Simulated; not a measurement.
# Meshes and cutoff for the phonons of BeNi (Pm-3m)

Wanted: convergence of the phonons of BeNi (Pm-3m) against cost.

Calculated with an electronic-structure code; DFT PBEsol, scalar-relativistic, plane waves, PAW.

### 1. The structure

It takes space group Pm-3m (No. 221, cubic). Conventional cell: a = 2.583 Å, b = 2.583 Å, c = 2.583 Å, α = 90.00°, β = 90.00°, γ = 90.00°. Be has 8 Ni at 2.24 Å nearest. Ni has 8 Be at 2.24 Å nearest. Farther neighbours are not listed.

Coordinates:

```cif
data_structure
_symmetry_space_group_name_H-M 'Pm-3m'
_symmetry_Int_Tables_number 221
_cell_length_a 2.5832
_cell_length_b 2.5832
_cell_length_c 2.5832
_cell_angle_alpha 90.000
_cell_angle_beta 90.000
_cell_angle_gamma 90.000
_cell_volume 17.24
loop_
_atom_site_label
_atom_site_type_symbol
_atom_site_symmetry_multiplicity
_atom_site_Wyckoff_symbol
_atom_site_fract_x
_atom_site_fract_y
_atom_site_fract_z
_atom_site_occupancy
Be1 Be 1 a 0.00000 0.00000 0.00000 1
Ni1 Ni 1 b 0.50000 0.50000 0.50000 1
```

### 2. Tight relaxation

Phonons need a cell at rest on their own settings, so the relaxation is repeated with tight tolerances on forces and stress on the k mesh and occupations of the first response run.

File input.yaml:

```yaml
crystal:
  lattice:
    - [2.5832154353, 0.0, 0.0]
    - [0.0, 2.5832154353, 0.0]
    - [0.0, 0.0, 2.5832154353]
  atoms:
    - { symbol: Be, position: [0.0, 0.0, 0.0] }
    - { symbol: Ni, position: [0.5, 0.5, 0.5] }
kpoints:
  mp_grid: { grid: [16, 16, 16] }
hamiltonian:
  xc: pbesol
scf:
  occupations: { method: methfessel_paxton, width: 0.15 }
output:
  forces: true
  stress: true
  eigenvalues: true
relax:
  adjacent_minimum: "off"
  f_tol: 0.001
  max_steps: 60
  cell: { stress_tol: 0.01 }
```

Command:

```bash
$ dft run input.yaml --threads 4 --pin off --max-ram 7168MiB --backend cpu --events-out ev --progress --plain --runs-dir out
```

Numbers of over 12 decimals in the logs are rounded to 6 here.

Log:

```text
Engine: dft, aarch64-unknown-linux-gnu
Pseudopotentials: kind: paw
Pseudopotential: Be, paw, valence charge 2, recommended cutoff 420 eV (normal), Be.paw
Pseudopotential: Ni, paw, valence charge 18, recommended cutoff 420 eV (normal), Ni.paw
Functional definition: PBEsol
  exchange = pbesol_x
  correlation = pbesol_c
Crystal: 2 atoms, lattice volume = 17.238 Å³
[...]
--- Relaxed structure (3 steps of the walk, 3 accepted, 1 SCFs on fresh bases) ---
  F+E_penalty+E_count = -5896.30279629 eV   max|allowed force component| = 2.687e-29 eV/Å   (the final SCF, on the basis selected at the relaxed cell)
  cell:  # Å, volume = 17.2354 Å³
    - [2.583097, 0.0, 0.0]
    - [0.0, 2.583097, 0.0]
    - [0.0, 0.0, 2.583097]
  atoms:
    - { symbol: Be, position: [0, 0, 0] }
    - { symbol: Ni, position: [0.5, 0.5, 0.5] }
[key lines of the parts left out:]
SCF converged after 7 iterations
Free energy (F): -5896.302796 eV
Fermi energy:    15.281887 eV
P = ⅓ Tr σ = 0.0012 GPa (0.012 kbar)
```

Wall time 4 s (4 threads of Arm Neoverse V1, shared host); peak memory 0.35 GiB.

This run has no spin polarisation, although Ni can carry a moment.

Little changed from the start: no atom moved by 0.005 Å and no cell edge by 0.1 %.

This step gave:

| Item | Value |
| --- | --- |
| pressure | 0.001203 GPa |
| volume per atom | 8.618 Å³ |
| gap on the k-mesh | 0 eV |

The forces vanish by symmetry and the pressure is 0.001 GPa, within the tolerances set. The cell now holds 8.62 Å³/atom.

### 3. The dispersion

Stability and thermal properties need the whole zone. Linear response on a 4×4×4 q mesh gives force constants as far as a supercell of that size would.

File input.yaml:

```yaml
crystal:
  lattice:
    - [2.5830970184, 0.0, 0.0]
    - [0.0, 2.5830970184, 0.0]
    - [0.0, 0.0, 2.5830970184]
  atoms:
    - { symbol: Be, position: [0.0, 0.0, 0.0] }
    - { symbol: Ni, position: [0.5, 0.5, 0.5] }
kpoints:
  mp_grid: { grid: [16, 16, 16] }
hamiltonian:
  xc: pbesol
scf:
  occupations: { method: methfessel_paxton, width: 0.15 }
output:
  eigenvalues: true
phonons:
  method: dfpt
  qmesh: [4, 4, 4]
  temperatures: { t_max: 1000, t_step: 50 }
  qpath:
    path:
      - [[0.0, 0.0, 0.0], [0.0, 0.5, 0.0], [0.5, 0.5, 0.0], [0.0, 0.0, 0.0], [0.5, 0.5, 0.5], [0.0, 0.5, 0.0]]
      - [[0.5, 0.5, 0.5], [0.5, 0.5, 0.0]]
    npoints: 10
```

Log:

```text
[...]
Crystal: 2 atoms, lattice volume = 17.235 Å³
Basis set: ecut = 420 eV, 341 PW (Γ), exchange–correlation on 36×36×36 points (8 copies of the dense FFT grid, shifted against one another)
Bands: 14, of which v1, the nominal top of the filled ones, is band 10 counted from 1 (9 counted from 0)
Symmetry: 48 space group operations
k-points: 165 of 4096
[...]
SCF iter   1: F=—  HF=-5896.307659 eV  |F-HF|=—  |Δ(HF+E_count)|=         —  Δρ=1.81e-2  dr2=2.96e-2  ethr=1.77e-3  ⟨swp⟩=5.0  Hψ=11716  notcnv=0
[...]
SCF iter   7: F=-5896.302796 eV  HF=-5896.302796 eV  |F-HF|=1.82e-12  |Δ(HF+E_count)|=  5.46e-12  S|Δr|=    0.00e0  Δρ=3.79e-8  dr2=1.63e-13  ethr=1.00e-12  ⟨swp⟩=5.8  Hψ=9948  notcnv=0
SCF 1 converged in 7 iterations: F = -5896.302796 eV  dr2 = 1.63e-13
[...]
SCF iter   1: F=—  HF=-5896.302793 eV  |F-HF|=—  |Δ(HF+E_count)|=         —  Δρ=4.74e-7  dr2=1.95e-11  ethr=4.51e-8  ⟨swp⟩=3.0  Hψ=18411  notcnv=0
eigensolver tolerance schedule: the retry pair's looser diagonalisation over-reported the residual by 464019.63 of it (diagonalisation noise at an unbounded share of the residual, at the tolerance the schedule requests for it); recorded, not acted on — ethr = c·dr2/N_el stays at c = 1.0e-1
[...]
SCF iter   2: F=—  HF=-5896.302796 eV  |F-HF|=—  |Δ(HF+E_count)|=   3.41e-6  S|Δr|=    0.00e0  Δρ=4.15e-7  dr2=1.43e-11  ethr=1.00e-12  ⟨swp⟩=2.8  Hψ=4662  notcnv=0
SCF iter   3: F=-5896.302796 eV  HF=-5896.302796 eV  |F-HF|=8.19e-12  |Δ(HF+E_count)|=    0.00e0  S|Δr|=    0.00e0  Δρ=2.07e-7  dr2=3.41e-12  ethr=1.00e-12  ⟨swp⟩=2.3  Hψ=6438  notcnv=0
SCF 2 converged in 3 iterations: F = -5896.302796 eV  dr2 = 3.41e-12
phonons: the bands overlap, so this run is a metal and interpolates without the dipole-dipole term. If the crystal is really an insulator or semiconductor, its LO-TO splitting is missing
NSCF: frozen V_eff on 165 k-points
[...]
DFPT response loops at q = (0, 0, 0) (fractional): preconditioner auto → Kerker (q_TF=auto, 2.797 Å⁻¹) (partly filled bands, converged f_vac=0.000); β = 1.00, the filter's whole step (`scf.mixing.beta` (0.50) is not read by the response loops under this deck's `scf.mixing.preconditioner`; to damp them name `kerker` or `kerker_dos`, under which they read `scf.mixing.beta`, and type it under 1.00, their step now; both keys bind the ground state too); Broyden in place of MSR1
[...]
SCF converged after 7 iterations
[...]
Free energy (F): -5896.302796 eV
[...]
Internal energy: -5896.302547 eV  (E = F + TS)
E sigma→0 (E₀):  -5896.302734 eV
Entropy (-TS):   -0.000249 eV (-0.125 meV/atom)
Fermi energy:    15.281887 eV
[...]
--- Band table (eV; the first three rows and the last of 165) ---
  k-point 0: bands = [... 6 lower, 11.5693, 13.9405, 13.9405, 13.9405, 22.2453, 22.2453, 22.2453, 29.5879]
  k-point 1: bands = [... 6 lower, 11.5853, 13.8915, 13.8915, 13.9438, 21.7410, 22.3732, 22.3732, 29.6054]
  k-point 2: bands = [... 6 lower, 11.6312, 13.7570, 13.7570, 13.9532, 20.5695, 22.7449, 22.7449, 29.6579]
  k-point 164: bands = [... 6 lower, 10.5211, 14.5714, 14.5714, 20.9470, 20.9470, 20.9470, 21.4459, 21.4459]
--- Phonons (Γ-DFPT): 2 representative perturbations + reference (Σ response iterations 7) ---
  ASR residual: 2.716e-5 → 0.000e0 eV/Å²; symmetrization residual: 9.073e-7 eV/Å²
  ASR residual per site (eV/Å²): 2.04e-5 2.72e-5
  Γ frequencies (cm⁻¹): 0.00 0.00 0.00 499.06 499.06 499.06
--- Phonons (arbitrary-q DFPT): 10 irreducible q on the 4×4×4 mesh ---
  q = [0.0000, 0.0000, 0.0000] (star 1, of the zone-centre solve; hermiticity 2.54e-7, symmetrization 2.92e-12): -0.00 -0.00 0.00 499.06 499.06 499.06
  q = [0.0000, 0.0000, 0.2500] (star 6, 4 solved perturbations in 4032 linear systems a pass and spin channel, the states on 1296 of 4096 k-point pairs; hermiticity 3.82e-8, symmetrization 6.01e-13): 139.08 139.08 196.17 502.04 502.04 502.28
[...]
q = [0.0000, 0.2500, -0.5000] (star 12, 6 solved perturbations on 1296 of 4096 k-point pairs; hermiticity 8.44e-8, symmetrization 8.21e-15): 188.30 203.16 229.68 495.12 503.06 503.31
[...]
sum rule: each row above includes the acoustic sum rule's correction from the zone centre's row sums; it moved no ω² by more than (0.78 cm⁻¹)²
  mesh force constants: q→R imaginary residual 2.35e-18; ASR residual 2.716e-5 → 0.000e0 eV/Å²; symmetrization residual 1.243e-14 eV/Å²
  interpolated dispersion: 62 rows × 6 modes
  density of states and harmonic sums: on the 24×24×24 q-mesh, interpolated from the force constants of a 4×4×4 supercell (no non-analytic term)
  largest difference from the sums on the solved wave vectors: F 1.04e-2 eV, S 1.44e-5 and C_V 4.02e-6 eV/K
  zero-point energy: 0.130544 eV/cell   skipped modes (ω ≤ 0): 3   left out of the sums: 3.62e-5 of the cell's modes: C_V's classical limit lies that fraction below 3 k_B per atom; for a crystal, a wire or a layer, F and S can be off by more, and a phonons.interpolated_qmesh denser along its periods is the remedy for the sampling
```

Run time: 4 min. Hardware: 4 threads; peak memory 1.7 GiB.

This step gave:

```yaml
sum_rule_residual_before_enforcement: 2.72e-5 eV/Å²
lowest_frequency_on_the_path: 0 cm⁻¹
point_group: m-3m
highest_frequency_on_the_path_or_at_a_solved_wavevector: 526.6 cm⁻¹
mean_frequency: 351 cm⁻¹
debye_temperature_second_moment: 711 K
logarithmic_mean_frequency: 313.5 cm⁻¹
highest_optical_mode_at_the_zone_centre_no_lo_to_term: 499.1 cm⁻¹
lowest_optical_zone_centre_mode: 499.1 cm⁻¹
lowest_mode_on_the_q_mesh_acoustic_modes_at_gamma_apart: 139.1 cm⁻¹
zero_point_energy_per_atom: 65.27 meV
heat_capacity_at_300_k: 19.39 J/(mol atoms K)
vibrational_entropy_at_300_k: 17.89 J/(mol atoms K)
edges_of_the_widest_gap_between_branches_on_path_and_mesh: 273.8, 480.8 cm⁻¹
```

Frequencies (cm⁻¹) solved at each irreducible wavevector; negative means imaginary. Frequencies by wavevector, by row:

```tsv
q in reciprocal lattice units	star	mode 1	mode 2	mode 3	mode 4	mode 5	mode 6
0 0 0	1	0	0	0	499.1	499.1	499.1
0 0 0.25	6	139.1	139.1	196.2	502	502	502.3
0 0 -0.5	3	197	197	273.8	506.4	506.4	526.6
0 0.25 0.25	12	139.8	172.7	233.9	494.9	499.7	513.3
0 0.25 -0.5	12	188.3	203.2	229.7	495.1	503.1	503.3
0 -0.5 -0.5	3	179.3	179.3	211	480.8	499.6	499.6
0.25 0.25 0.25	8	192.8	192.8	233.2	499.2	499.2	504
0.25 0.25 -0.5	12	203.2	224.9	230.4	494.8	503.8	504.5
0.25 -0.5 -0.5	6	229.2	231.3	231.3	498.4	503.4	503.4
-0.5 -0.5 -0.5	1	251.6	251.6	251.6	507.1	507.1	507.1
```

Interpolated from a 4×4×4 q mesh. The phonon branches at the labelled points (cm⁻¹):

```tsv
point	branch 1	branch 2	branch 3	branch 4	branch 5	branch 6
Γ	0	0	0	499	499	499
halfway	139	139	196	502	502	502
X	197	197	274	506	506	527
halfway	188	203	230	495	503	503
M	179	179	211	481	500	500
halfway	140	173	234	495	500	513
Γ	0	0	0	499	499	499
halfway	193	193	233	499	499	504
R	252	252	252	507	507	507
halfway	203	225	230	495	504	504
X	197	197	274	506	506	527
jump to R	252	252	252	507	507	507
halfway	229	231	231	498	503	503
M	179	179	211	481	500	500
```

The phonon branches as a text plot (rows in cm⁻¹):

```
    516 |    *******      ******    ****    ******** *******
    494 |******   ***************************    *******   ******
    472 |              **                                       *
    450 |
    428 |
    406 |
    384 |
    362 |
    340 |
    318 |
    296 |
    274 |      ***                                      **
    252 |     *   **                        *******   **  **
    230 |    *            ****         ******     ****      **
    208 |         *********   *      **  **        ******     ***
    187 |   *  **********  **  *        *            *****     **
    165 |    **          **  *         *
    143 |   *              ****     *
    121 |  *                  ***    **
     99 |  *                   *    *
     77 | *                     ** *
     55 | *                        *
     33 |*                       *
     11 |                         *
         Γ      X      M          Γ            R        X|R     M
```

Symmetry leaves 10 wavevectors to solve. The lowest mode among them, the acoustic zeros apart, lies at q = (0, 0, 0.25) and is real, 139 cm⁻¹.

### 4. Another q mesh, q mesh 2×2×2

The q mesh is changed to 2×2×2, to see how far the force constants must reach.

Changes to input.yaml since step 3:

```diff
@@ -18,3 +18,3 @@
   method: dfpt
-  qmesh: [4, 4, 4]
+  qmesh: [2, 2, 2]
   temperatures: { t_max: 1000, t_step: 50 }
```

Log:

```text
[...]
Crystal: 2 atoms, lattice volume = 17.235 Å³
Basis set: ecut = 420 eV, 341 PW (Γ), exchange–correlation on 36×36×36 points (8 copies of the dense FFT grid, shifted against one another)
Bands: 14, of which v1, the nominal top of the filled ones, is band 10 counted from 1 (9 counted from 0)
Symmetry: 48 space group operations
k-points: 165 of 4096
[...]
SCF iter   1: F=—  HF=-5896.307659 eV  |F-HF|=—  |Δ(HF+E_count)|=         —  Δρ=1.81e-2  dr2=2.96e-2  ethr=1.77e-3  ⟨swp⟩=5.0  Hψ=11716  notcnv=0
[...]
SCF iter   7: F=-5896.302796 eV  HF=-5896.302796 eV  |F-HF|=1.82e-12  |Δ(HF+E_count)|=  5.46e-12  S|Δr|=    0.00e0  Δρ=3.79e-8  dr2=1.63e-13  ethr=1.00e-12  ⟨swp⟩=5.8  Hψ=9948  notcnv=0
SCF 1 converged in 7 iterations: F = -5896.302796 eV  dr2 = 1.63e-13
[...]
SCF iter   3: F=-5896.302796 eV  HF=-5896.302796 eV  |F-HF|=8.19e-12  |Δ(HF+E_count)|=    0.00e0  S|Δr|=    0.00e0  Δρ=2.07e-7  dr2=3.41e-12  ethr=1.00e-12  ⟨swp⟩=2.3  Hψ=6438  notcnv=0
SCF 2 converged in 3 iterations: F = -5896.302796 eV  dr2 = 3.41e-12
[...]
SCF converged after 7 iterations
[...]
Free energy (F): -5896.302796 eV
[...]
Internal energy: -5896.302547 eV  (E = F + TS)
E sigma→0 (E₀):  -5896.302734 eV
Entropy (-TS):   -0.000249 eV (-0.125 meV/atom)
Fermi energy:    15.281887 eV
[...]
--- Band table (eV; the first three rows and the last of 165) ---
  k-point 0: bands = [... 6 lower, 11.5693, 13.9405, 13.9405, 13.9405, 22.2453, 22.2453, 22.2453, 29.5879]
  k-point 1: bands = [... 6 lower, 11.5853, 13.8915, 13.8915, 13.9438, 21.7410, 22.3732, 22.3732, 29.6054]
  k-point 2: bands = [... 6 lower, 11.6312, 13.7570, 13.7570, 13.9532, 20.5695, 22.7449, 22.7449, 29.6579]
  k-point 164: bands = [... 6 lower, 10.5211, 14.5714, 14.5714, 20.9470, 20.9470, 20.9470, 21.4459, 21.4459]
[...]
ASR residual: 2.716e-5 → 0.000e0 eV/Å²; symmetrization residual: 9.073e-7 eV/Å²
  ASR residual per site (eV/Å²): 2.04e-5 2.72e-5
  Γ frequencies (cm⁻¹): 0.00 0.00 0.00 499.06 499.06 499.06
--- Phonons (arbitrary-q DFPT): 4 irreducible q on the 2×2×2 mesh ---
[...]
interpolated dispersion: 62 rows × 6 modes
[...]
```

Run time: 40 s. Hardware: 4 threads; peak memory 0.78 GiB; 2.5 min of CPU time.

This step gave:

```
mean frequency                                        : 351.4 cm⁻¹
lowest mode on the q mesh (acoustic modes at Γ apart) : 179.3 cm⁻¹
```

Frequencies (cm⁻¹) solved at each irreducible wavevector; negative means imaginary. Frequencies by wavevector, by row:

```tsv
q in reciprocal lattice units	star	mode 1	mode 2	mode 3	mode 4	mode 5	mode 6
0 0 0	1	0	0	0	499.1	499.1	499.1
0 0 -0.5	3	197	197	273.8	506.4	506.4	526.6
0 -0.5 -0.5	3	179.3	179.3	211	480.8	499.6	499.6
-0.5 -0.5 -0.5	1	251.6	251.6	251.6	507.1	507.1	507.1
```

Interpolated from a 2×2×2 q mesh, rough between the solved points. The phonon branches at the labelled points (cm⁻¹):

```tsv
point	branch 1	branch 2	branch 3	branch 4	branch 5	branch 6
Γ	0	0	0	499	499	499
halfway	140	140	192	503	503	514
X	197	197	274	506	506	527
halfway	196	204	232	494	503	510
M	179	179	211	481	500	500
halfway	148	174	235	489	498	522
Γ	0	0	0	499	499	499
halfway	193	193	224	494	507	507
R	252	252	252	507	507	507
halfway	192	228	235	488	506	508
X	197	197	274	506	506	527
jump to R	252	252	252	507	507	507
halfway	221	221	232	494	502	502
M	179	179	211	481	500	500
```

The phonon branches as a text plot (rows in cm⁻¹):

```
    516 |  **********    ********   *****  *****************
    494 |*****    ***************************    ********  ******
    472 |              **                                       *
    450 |
    428 |
    406 |
    384 |
    362 |
    340 |
    318 |
    296 |
    274 |      ***                                      **
    252 |     *   **                        ********  **  **
    230 |    *            ****         **  **    *****     ****
    208 |         *********   *      **  ***       *  ***     ***
    187 |   * ****  ****** **           *           ******     **
    165 |    *            **** *       *
    143 |   *                **     *
    121 |  *                  ***    **
     99 |  *                   *    *
     77 | *                     *  *
     55 | *                      * *
     33 |*                       *
     11 |                         *
         Γ      X      M          Γ            R        X|R     M
```

The mean frequency is 351.4 cm⁻¹, +0.4 cm⁻¹ against the base run.

On this path the spectrum ends at 527 cm⁻¹ (at X). No branch goes imaginary on this path.

### 5. Another q mesh, k-mesh 18×18×18, q mesh 3×3×3

The q mesh is changed to 3×3×3, to see how far the force constants must reach; the k mesh is 18×18×18, against 16×16×16 in the base run, so that the q mesh divides it.

Changes to input.yaml since step 4:

```diff
@@ -9,3 +9,3 @@
 kpoints:
-  mp_grid: { grid: [16, 16, 16] }
+  mp_grid: { grid: [18, 18, 18] }
 hamiltonian:
@@ -18,3 +18,3 @@
   method: dfpt
-  qmesh: [2, 2, 2]
+  qmesh: [3, 3, 3]
   temperatures: { t_max: 1000, t_step: 50 }
```

Log:

```text
[...]
Crystal: 2 atoms, lattice volume = 17.235 Å³
Basis set: ecut = 420 eV, 341 PW (Γ), exchange–correlation on 36×36×36 points (8 copies of the dense FFT grid, shifted against one another)
Bands: 14, of which v1, the nominal top of the filled ones, is band 10 counted from 1 (9 counted from 0)
Symmetry: 48 space group operations
k-points: 220 of 5832
[...]
k-point 219: bands = [... 6 lower, 10.5206, 14.5706, 14.5706, 20.9468, 20.9468, 20.9468, 21.4458, 21.4458]
[...]
ASR residual: 4.084e-5 → 0.000e0 eV/Å²; symmetrization residual: 9.824e-7 eV/Å²
  ASR residual per site (eV/Å²): 2.18e-5 4.08e-5
  Γ frequencies (cm⁻¹): 0.00 0.00 0.00 499.75 499.75 499.75
--- Phonons (arbitrary-q DFPT): 4 irreducible q on the 3×3×3 mesh ---
[...]
interpolated dispersion: 62 rows × 6 modes
[...]
[key lines of the parts left out:]
SCF converged after 7 iterations
Free energy (F): -5896.302453 eV
Fermi energy:    15.288910 eV
```

Wall time 2.5 min (4 threads); peak memory 2.3 GiB.

The mean frequency is 350.7 cm⁻¹, -0.3 cm⁻¹ against the base run, whose k mesh differs too.

### 6. Another q mesh, k-mesh 18×18×18, q mesh 6×6×6

The q mesh is changed to 6×6×6, to see how far the force constants must reach; the k mesh is 18×18×18, against 16×16×16 in the base run, so that the q mesh divides it.

Changes to input.yaml since step 5:

```diff
@@ -18,3 +18,3 @@
   method: dfpt
-  qmesh: [3, 3, 3]
+  qmesh: [6, 6, 6]
   temperatures: { t_max: 1000, t_step: 50 }
```

Log:

```text
[...]
Crystal: 2 atoms, lattice volume = 17.235 Å³
Basis set: ecut = 420 eV, 341 PW (Γ), exchange–correlation on 36×36×36 points (8 copies of the dense FFT grid, shifted against one another)
Bands: 14, of which v1, the nominal top of the filled ones, is band 10 counted from 1 (9 counted from 0)
Symmetry: 48 space group operations
k-points: 220 of 5832
[...]
k-point 219: bands = [... 6 lower, 10.5206, 14.5706, 14.5706, 20.9468, 20.9468, 20.9468, 21.4458, 21.4458]
[...]
ASR residual: 4.084e-5 → 0.000e0 eV/Å²; symmetrization residual: 9.824e-7 eV/Å²
  ASR residual per site (eV/Å²): 2.18e-5 4.08e-5
  Γ frequencies (cm⁻¹): 0.00 0.00 0.00 499.75 499.75 499.75
--- Phonons (arbitrary-q DFPT): 20 irreducible q on the 6×6×6 mesh ---
[...]
interpolated dispersion: 62 rows × 6 modes
[...]
[key lines of the parts left out:]
SCF converged after 7 iterations
Free energy (F): -5896.302453 eV
Fermi energy:    15.288910 eV
```

The job ended after 18 min (4 threads; peak memory 3.9 GiB).

Frequencies (cm⁻¹) solved at each irreducible wavevector; negative means imaginary. Frequencies by wavevector, by row:

```tsv
q in reciprocal lattice units	star	mode 1	mode 2	mode 3	mode 4	mode 5	mode 6
0 0 0	1	0	0	0	499.8	499.8	499.8
0 0 0.1667	6	98.6	98.6	137.6	500.2	501	501
0 0 0.3333	6	170.7	170.7	238.2	504.3	504.3	505.1
0 0 -0.5	3	197.2	197.2	272.7	506.7	506.7	517
0 0.1667 0.1667	12	101.9	130.7	191.3	495.8	501.2	508.7
0 0.1667 0.3333	24	158.3	178.9	239.6	498.6	501.3	511.7
0 0.1667 -0.5	12	189.1	199.9	251.3	501.2	504.5	511
0 0.3333 0.3333	12	162	197	229.9	493.8	496.5	506.6
0 0.3333 -0.5	12	184.1	205.7	207.2	489.7	499.9	502.3
0 -0.5 -0.5	3	180.1	180.1	213.4	483.2	500.5	500.5
0.1667 0.1667 0.1667	8	138.9	138.9	213.1	498.6	498.6	514.5
0.1667 0.1667 0.3333	24	170.2	188.2	237.9	497.4	502.4	511.8
0.1667 0.1667 -0.5	12	186.1	205.9	239	496	505.2	509.2
0.1667 0.3333 0.3333	24	191.7	204	227.2	492.7	499.7	505
0.1667 0.3333 -0.5	24	200.8	219.5	219.9	493.5	504	504.1
0.1667 -0.5 -0.5	6	210.8	210.8	220.4	493	502.9	502.9
0.3333 0.3333 0.3333	8	228.8	228.8	232.6	495.9	502.6	502.6
0.3333 0.3333 -0.5	12	226.6	240	240.2	498.7	502.9	505
0.3333 -0.5 -0.5	6	239.7	244.6	244.6	503	504.4	504.4
-0.5 -0.5 -0.5	1	250.6	250.6	250.6	507.1	507.1	507.1
```

The mean frequency is 350.7 cm⁻¹, -0.3 cm⁻¹ against the base run, whose k mesh differs too.

(Continued in part 2 of 3.)

[Logs are printed without paths, hosts, clocks, repeated set-up lines and the standing remarks that a program may print on its own settings, such as how far it seeks lower states.]

[Hosts, paths, dates, database ids (printed as entryN), source tags and the programs' standing remarks are cut or masked in the printed files.]
